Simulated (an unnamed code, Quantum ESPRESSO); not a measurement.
# 1T-SbSBr, 1 layer: response to a perpendicular field, part 2 of 6

Aim: how 1T-SbSBr, 1 layer screens a field along its normal, and what the field does to its bands.

Quantum ESPRESSO 7.5; plane-wave DFT, PBE, GBRV ultrasoft pseudopotentials; geometry and cross-check by the unnamed code with PAW datasets.

So far: Set-up; Geometry from the unnamed code.

### 3. SCF with pw.x: no field

The zero-field run is the reference. tefield and dipfield are on already, so that all runs share k-points and boundary.

Level of this step: plane-wave DFT, PBE, GBRV ultrasoft pseudopotentials (Quantum ESPRESSO 7.5).

f0.in reads:

```
&control
  prefix = 'f0'
  outdir = './out'
  pseudo_dir = './pseudo'
  calculation = 'scf'
  tprnfor = .true.
  tefield = .true.
  dipfield = .true.
/
&system
  ibrav = 0
  nat = 3
  ntyp = 3
  ecutwfc = 40
  ecutrho = 200
  occupations = 'smearing'
  smearing = 'fd'
  degauss = 0.004
  edir = 3
  emaxpos = 0.97
  eopreg = 0.04
  eamp = 0.0
/
&electrons
  conv_thr = 1e-09
  mixing_beta = 0.4
  electron_maxstep = 120
  mixing_mode = 'plain'
/
ATOMIC_SPECIES
  Br  79.9040  br_pbe_v1.4.uspp.F.UPF
  Sb  121.7600  sb_pbe_v1.4.uspp.F.UPF
  S   32.0600  s_pbe_v1.4.uspp.F.UPF
CELL_PARAMETERS angstrom
  3.99105367204459 0.00000000000000 -0.00000000000000
  -1.99552683602230 3.45635386785778 -0.00000000000000
  -0.00000000000000 -0.00000000000000 19.80175416660000
ATOMIC_POSITIONS crystal
  Br  0.666666666667 0.333333333333 0.414809869848
  Sb  0.000000000000 -0.000000000000 0.512559010396
  S   0.333333333333 0.666666666667 0.582248153257
K_POINTS automatic
  12 12 1 0 0 0
```

Launch:

```bash
$ OMP_NUM_THREADS=1 mpirun -n 4 pw.x -nk 4 -in f0.in > f0.out
```

What it wrote:

```text
Program PWSCF v.7.5 starts
[citation notice left out]

     Parallel version (MPI & OpenMP), running on       4 processor cores
     Number of MPI processes:                 4
     Threads/MPI process:                     1

     MPI processes distributed on     1 nodes
[...]
Current dimensions of program PWSCF are:
     Max number of different atomic species (ntypx) = 10
     Max number of k-points (npk) =  40000
     Max angular momentum in pseudopotentials (lmaxx) =  4
     Presently no symmetry can be used with electric field

     K-points division:     npool     =       4
     Subspace diagonalization in iterative solution of the eigenvalue problem:
     a serial algorithm will be used

     G-vector sticks info
     --------------------
     sticks:   dense  smooth     PW     G-vecs:    dense   smooth      PW
     Sum         769     637    199                87829    62983   11467

     Using Slab Decomposition

     bravais-lattice index     =            0
     lattice parameter (alat)  =       7.5420  a.u.
     unit-cell volume          =    1843.3425 (a.u.)^3
     number of atoms/cell      =            3
     number of atomic types    =            3
     number of electrons       =        28.00
     number of Kohn-Sham states=           18
     kinetic-energy cutoff     =      40.0000  Ry
     charge density cutoff     =     200.0000  Ry
     scf convergence threshold =      1.0E-09
     mixing beta               =       0.4000
     number of iterations used =            8  plain     mixing
     Exchange-correlation=  SLA  PW   PBX  PBC
                           (   1   4   3   4   0   0   0)

     celldm(1)=   7.541998  celldm(2)=   0.000000  celldm(3)=   0.000000
     celldm(4)=   0.000000  celldm(5)=   0.000000  celldm(6)=   0.000000

     crystal axes: (cart. coord. in units of alat)
               a(1) = (   1.000000   0.000000  -0.000000 )
               a(2) = (  -0.500000   0.866025  -0.000000 )
               a(3) = (  -0.000000  -0.000000   4.961535 )

     reciprocal axes: (cart. coord. in units 2 pi/alat)
               b(1) = (  1.000000  0.577350  0.000000 )
               b(2) = (  0.000000  1.154701  0.000000 )
               b(3) = (  0.000000  0.000000  0.201551 )

     PseudoPot. # 1 for Br read from file:
     ./pseudo/br_pbe_v1.4.uspp.F.UPF
     Pseudo is Ultrasoft + core correction, Zval =  7.0
     Generated by new atomic code, or converted to UPF format
     Using radial grid of  879 points,  6 beta functions with:
                l(1) =   0
                l(2) =   0
                l(3) =   1
                l(4) =   1
                l(5) =   2
                l(6) =   2
     Q(r) pseudized with  8 coefficients,  rinner =    1.100   1.100   1.100
                                                       1.100   1.100

     PseudoPot. # 2 for Sb read from file:
     ./pseudo/sb_pbe_v1.4.uspp.F.UPF
     Pseudo is Ultrasoft + core correction, Zval = 15.0
     Generated by new atomic code, or converted to UPF format
     Using radial grid of  891 points,  6 beta functions with:
                l(1) =   0
                l(2) =   0
                l(3) =   1
                l(4) =   1
                l(5) =   2
                l(6) =   2
     Q(r) pseudized with  8 coefficients,  rinner =    1.350   1.350   1.350
                                                       1.350   1.350

     PseudoPot. # 3 for S  read from file:
     ./pseudo/s_pbe_v1.4.uspp.F.UPF
     Pseudo is Ultrasoft + core correction, Zval =  6.0
     Generated by new atomic code, or converted to UPF format
     Using radial grid of  907 points,  6 beta functions with:
                l(1) =   0
                l(2) =   0
                l(3) =   1
                l(4) =   1
                l(5) =   2
                l(6) =   2
     Q(r) pseudized with  8 coefficients,  rinner =    1.300   1.300   1.300
                                                       1.300   1.300

     atomic species   valence    mass     pseudopotential
     Br                7.00    79.90400     Br( 1.00)
     Sb               15.00   121.76000     Sb( 1.00)
     S                 6.00    32.06000     S ( 1.00)

     No symmetry found

   Cartesian axes

     site n.     atom                  positions (alat units)
         1        Br     tau(   1) = (   0.5000000   0.2886751   2.0580939  )
         2        Sb     tau(   2) = (   0.0000000   0.0000000   2.5430797  )
         3        S      tau(   3) = (  -0.0000000   0.5773503   2.8888448  )

     number of k points=    74  Fermi-Dirac smearing, width (Ry)=  0.0040
                       cart. coord. in units 2pi/alat
        k(    1) = (   0.0000000   0.0000000   0.0000000), wk =   0.0138889
        k(    2) = (   0.0000000   0.0962250   0.0000000), wk =   0.0277778
        k(    3) = (   0.0000000   0.1924501   0.0000000), wk =   0.0277778
        k(    4) = (   0.0000000   0.2886751   0.0000000), wk =   0.0277778
        k(    5) = (   0.0000000   0.3849002   0.0000000), wk =   0.0277778
        k(    6) = (   0.0000000   0.4811252   0.0000000), wk =   0.0277778
        k(    7) = (   0.0000000  -0.5773503   0.0000000), wk =   0.0138889
        k(    8) = (   0.0833333   0.0481125   0.0000000), wk =   0.0277778
        k(    9) = (   0.0833333   0.1443376   0.0000000), wk =   0.0277778
        k(   10) = (   0.0833333   0.2405626   0.0000000), wk =   0.0277778
[...]
k(   74) = (  -0.5000000  -0.8660254   0.0000000), wk =   0.0138889

     Dense  grid:    87829 G-vectors     FFT dimensions: (  36,  36, 180)

     Smooth grid:    62983 G-vectors     FFT dimensions: (  32,  32, 160)

     Initial potential from superposition of free atoms

     starting charge      26.9999, renormalised to      28.0000

     negative rho (up, down):  3.690E-04 0.000E+00

     Adding external electric field

     Computed dipole along edir(3) :
        Dipole                0.3689 Ry au,          0.9375 Debye
        Dipole field          0.0025 Ry au,

        Potential amp.       -0.1807 Ry
        Total length         35.9231 bohr

     Starting wfcs are   17 randomized atomic wfcs +    1 random wfcs

     Self-consistent Calculation

     iteration #  1     ecut=    40.00 Ry     beta= 0.40
     Davidson diagonalization with overlap
     ethr =  1.00E-02,  avg # of iterations =  6.5

     negative rho (up, down):  1.217E-04 0.000E+00

     Adding external electric field

     Computed dipole along edir(3) :
        Dipole               -0.9409 Ry au,         -2.3916 Debye
        Dipole field         -0.0064 Ry au,

        Potential amp.        0.4609 Ry
        Total length         35.9231 bohr

     total energy              =    -255.73893724 Ry
     estimated scf accuracy    <       0.76575652 Ry

     iteration #  2     ecut=    40.00 Ry     beta= 0.40
[...]
negative rho (up, down):  1.847E-04 0.000E+00

[...]
Dipole                0.2240 Ry au,          0.5695 Debye
[...]
total energy              =    -255.58872908 Ry
     estimated scf accuracy    <       3.36172919 Ry

     iteration #  3     ecut=    40.00 Ry     beta= 0.40
[...]
negative rho (up, down):  1.068E-04 0.000E+00

[...]
Dipole               -0.0124 Ry au,         -0.0315 Debye
[...]
total energy              =    -255.96526975 Ry
     estimated scf accuracy    <       0.15587524 Ry

     iteration #  4     ecut=    40.00 Ry     beta= 0.40
[...]
negative rho (up, down):  1.448E-04 0.000E+00

[...]
Dipole                0.0210 Ry au,          0.0533 Debye
[...]
total energy              =    -255.98136399 Ry
     estimated scf accuracy    <       0.01354457 Ry

     iteration #  5     ecut=    40.00 Ry     beta= 0.40
[...]
negative rho (up, down):  1.662E-04 0.000E+00

[...]
Dipole                0.0186 Ry au,          0.0472 Debye
[...]
total energy              =    -255.98266021 Ry
     estimated scf accuracy    <       0.00132501 Ry

     iteration #  6     ecut=    40.00 Ry     beta= 0.40
[...]
negative rho (up, down):  1.905E-04 0.000E+00

[...]
Dipole                0.0136 Ry au,          0.0346 Debye
[...]
total energy              =    -255.98282843 Ry
     estimated scf accuracy    <       0.00028994 Ry

     iteration #  7     ecut=    40.00 Ry     beta= 0.40
[...]
negative rho (up, down):  1.996E-04 0.000E+00

[...]
Dipole                0.0164 Ry au,          0.0417 Debye
[...]
total energy              =    -255.98284644 Ry
     estimated scf accuracy    <       0.00002133 Ry

     iteration #  8     ecut=    40.00 Ry     beta= 0.40
[...]
negative rho (up, down):  2.054E-04 0.000E+00

[...]
Dipole                0.0166 Ry au,          0.0421 Debye
[...]
total energy              =    -255.98285220 Ry
     estimated scf accuracy    <       0.00000176 Ry

     iteration #  9     ecut=    40.00 Ry     beta= 0.40
[...]
negative rho (up, down):  2.089E-04 0.000E+00

[...]
Dipole                0.0169 Ry au,          0.0430 Debye
[...]
total energy              =    -255.98285248 Ry
     estimated scf accuracy    <       0.00000078 Ry

     iteration # 10     ecut=    40.00 Ry     beta= 0.40
[...]
negative rho (up, down):  2.111E-04 0.000E+00

[...]
Dipole                0.0168 Ry au,          0.0426 Debye
[...]
total energy              =    -255.98285257 Ry
     estimated scf accuracy    <       0.00000004 Ry

     iteration # 11     ecut=    40.00 Ry     beta= 0.40
[...]
negative rho (up, down):  2.125E-04 0.000E+00

[...]
Dipole                0.0168 Ry au,          0.0427 Debye
[...]
total energy              =    -255.98285260 Ry
     estimated scf accuracy    <          6.8E-09 Ry

     iteration # 12     ecut=    40.00 Ry     beta= 0.40
[...]
negative rho (up, down):  2.147E-04 0.000E+00

[...]
Dipole                0.0167 Ry au,          0.0425 Debye
[...]
End of self-consistent calculation

          k = 0.0000 0.0000 0.0000 (  7941 PWs)   bands (ev):

   -31.6766 -31.6746 -31.6746 -31.6665 -31.6665 -17.1143 -15.5228  -9.9752
    -4.6548  -4.4238  -4.4238  -3.9249  -3.9249  -3.1616  -1.2564  -0.0978
    -0.0978   2.9695

          k = 0.0000 0.0962 0.0000 (  7911 PWs)   bands (ev):

   -31.6763 -31.6746 -31.6739 -31.6669 -31.6665 -17.0828 -15.4776 -10.0217
    -5.0196  -4.5693  -4.4895  -4.1373  -3.8986  -2.8950  -1.0029  -0.1188
     0.0170   3.0752

          k = 0.0000 0.1925 0.0000 (  7931 PWs)   bands (ev):

   -31.6762 -31.6738 -31.6720 -31.6681 -31.6666 -16.9950 -15.3455 -10.1768
    -5.7107  -4.8732  -4.7585  -4.3315  -3.8994  -2.6753  -0.7021   0.1821
     0.2966   3.2966

          k = 0.0000 0.2887 0.0000 (  7905 PWs)   bands (ev):

   -31.6768 -31.6720 -31.6698 -31.6697 -31.6664 -16.8715 -15.1388 -10.4632
    -6.3162  -5.1944  -5.1916  -4.3050  -3.9543  -2.8357  -0.5404   0.6028
     0.7512   3.3812

          k = 0.0000 0.3849 0.0000 (  7875 PWs)   bands (ev):

   -31.6776 -31.6716 -31.6696 -31.6688 -31.6649 -16.7436 -14.8880 -10.8480
    -6.7444  -5.4835  -5.4608  -4.2747  -4.0284  -3.1575  -0.4411   0.8282
     1.1025   3.2442

          k = 0.0000 0.4811 0.0000 (  7857 PWs)   bands (ev):

   -31.6782 -31.6726 -31.6686 -31.6683 -31.6633 -16.6472 -14.6600 -11.2034
    -6.9989  -5.6334  -5.6051  -4.2850  -4.0872  -3.4061  -0.4232   0.9470
     1.2159   3.0793

[...]
the Fermi energy is    -1.8728 ev

!    total energy              =    -255.98285259 Ry
     estimated scf accuracy    <          3.7E-10 Ry
     smearing contrib. (-TS)   =      -0.00000002 Ry
     internal energy E=F+TS    =    -255.98285257 Ry

     The total energy is F=E-TS. E is the sum of the following terms:
     one-electron contribution =    -850.05217064 Ry
     hartree contribution      =     429.51425768 Ry
     xc contribution           =     -78.51465302 Ry
     ewald contribution        =     243.06971151 Ry
     electric field correction =       0.00000190 Ry

     convergence has been achieved in  12 iterations

     negative rho (up, down):  2.147E-04 0.000E+00

     Forces acting on atoms (cartesian axes, Ry/au):

     atom    1 type  1   force =    -0.00000002    0.00000002   -0.00011703
     atom    2 type  2   force =     0.00000003   -0.00000001   -0.00068952
     atom    3 type  3   force =    -0.00000001   -0.00000001    0.00080655

     Total force =     0.001068     Total SCF correction =     0.000061

[...]
=------------------------------------------------------------------------------=
   JOB DONE.
=------------------------------------------------------------------------------=
[key lines of the parts left out:]
Dipole field          0.0001 Ry au,
```

Numbers from this step:

| Property | Result |
| --- | --- |
| free energy | -3482.8241 eV |
| Fermi energy | -1.873 eV |
| dipole along the normal | 0.008848 e·Å |
| valence top, on the run's zero | -2.663 eV |
| conduction bottom, on the run's zero | -1.256 eV |
| gap by band count | 1.406 eV |

The run needed 12 iterations to bring the estimated error under 1e-09 Ry; the largest force on any atom, held or free, is 0.02 eV/Å.

### 4. Potential by pp.x

plot_num = 11 writes the bare and Hartree potential. It leaves out exchange and correlation, which fade slowly, so it flattens close to the surface.

f0.pot.in reads:

```
&inputpp
  prefix = 'f0'
  outdir = './out'
  filplot = 'f0.pot.dat'
  plot_num = 11
/
```

Launch:

```bash
$ OMP_NUM_THREADS=1 mpirun -n 4 pp.x -in f0.pot.in > f0.pot.out
```

This step gave:

- slope of the potential above: 2.47e-5 eV/Å
- upper vacuum line continued to the top atoms, over the valence top: 6.188 eV
- slope of the potential below: -3.54e-6 eV/Å
- lower vacuum line continued to the bottom atoms, over the valence top: 6.304 eV
- vacuum level at the upper face over the valence top of the mesh: 6.189 eV
- vacuum level at the lower face over the valence top of the mesh: 6.304 eV

The vacuum is flat to 0.1 meV/Å, so its level is well defined. Inside the slab the curve depends on the local part of the pseudopotentials; only the vacuum level has a meaning of its own.

[end of part 2 of 6]

[Logs are printed without paths, hosts, clocks, repeated set-up lines and the standing remarks that a program may print on its own settings, such as how far it seeks lower states.]

[Hosts, paths, dates, database ids (printed as entryN), source tags and the programs' standing remarks are cut or masked in the printed files.]

[Maps of the electrostatic potential energy from the unnamed code leave out the sawtooth potential of an applied field or a dipole correction, so their vacuum need not be flat; planar profiles and work functions include it.]
